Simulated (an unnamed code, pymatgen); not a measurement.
## Indexing a powder pattern

Radiation: neutrons of λ = 1.909 Å. One phase. It contains Hf, Ba and Sn.

Simulated with pymatgen: kinematic powder neutron diffraction, constant wavelength, bound coherent scattering lengths of natural elements, Lorentz factor 1/(sin² θ cos θ), nuclear scattering alone; isotropic B of 1.01 Å² (Hf), 1.04 Å² (Ba) and 1.1 Å² (Sn). Listed are lines of intensity 0.5 or more between 0° and 60°.

```
2θ (°)   d (Å)      I
20.501  5.3639   18.5
22.507  4.8911   13.4
28.439  3.8859    8.7
35.314  3.1469   60.8
37.139  2.9973   65.5
40.654  2.7477  100.0
41.697  2.6820    5.5
45.947  2.4455   15.3
46.962  2.3956    6.5
51.244  2.2073   52.7
56.232  2.0254   60.0
57.054  1.9986    9.1
58.848  1.9429   50.1
59.647  1.9193   11.2
```

Q: What are the crystal system, the lattice parameters and the possible space groups?

A cell with tetragonal axes accounts for every line: 1/d² = (h² + k²)/a² + l²/c². Least squares over the listed lines gives 1/a² = 0.033113 and 1/c² = 0.008689 Å⁻².

```
2θ (°)  1/d² obs  hkl  1/d² calc
20.501   0.03476  002    0.03476
22.507   0.04180  101    0.04180
28.439   0.06623  110    0.06623
35.314   0.10098  112    0.10098
37.139   0.11131  103    0.11131
40.654   0.13245  200    0.13245
41.697   0.13903  004    0.13903
45.947   0.16721  202    0.16721
46.962   0.17425  211    0.17425
51.244   0.20525  114    0.20525
56.232   0.24376  213    0.24377
57.054   0.25034  105    0.25034
58.848   0.26490  220    0.26490
59.647   0.27148  204    0.27148
```

Cell: a = 5.4954 Å, c = 10.7279 Å; volume 324.0 Å³.

All indices obey h+k+l=2n, so the lattice is body-centred (I). The space group sets no further condition on zones or rows. Absences alone leave I4, I-4, I4/m, I422, I4mm, I-4m2, I-42m and I4/mmm; intensities must choose among them.

The lines alone don't give the cell's content. In the model, 2 formula units of BaHfSn3 fill the cell, 32.4 Å³ a site, density 6.89 g/cm³.

The pattern was computed from this structure, BaHfSn3, I4mm (no. 107):

| site | atom | x | y | z |
| --- | --- | --- | --- | --- |
| 2a | Hf | 0 | 0 | 0.3329 |
| 2a | Ba | 1/2 | 1/2 | 0.4978 |
| 2a | Sn | 1/2 | 1/2 | 0.1064 |
| 4b | Sn | 1/2 | 0 | 0.2429 |

A made-up structure: cell and coordinates come from a PBE relaxation of a made-up starting structure.

Run times and hardware (BaHfSn3), all on 4 threads of Arm Neoverse V2, shared host:

| program | run | level | atoms | k-mesh | cutoff | wall time |
| --- | --- | --- | --- | --- | --- | --- |
| pymatgen | neutron powder pattern | – | – | – | – | 1.1 s |
| unnamed code | cell relaxation | PBE | 5 | 8×8×8 | 420 eV | 67 s |

[Logs are printed without paths, hosts, clocks, repeated set-up lines and the standing remarks that a program may print on its own settings, such as how far it seeks lower states.]

[A formula made up here can match a known compound.]
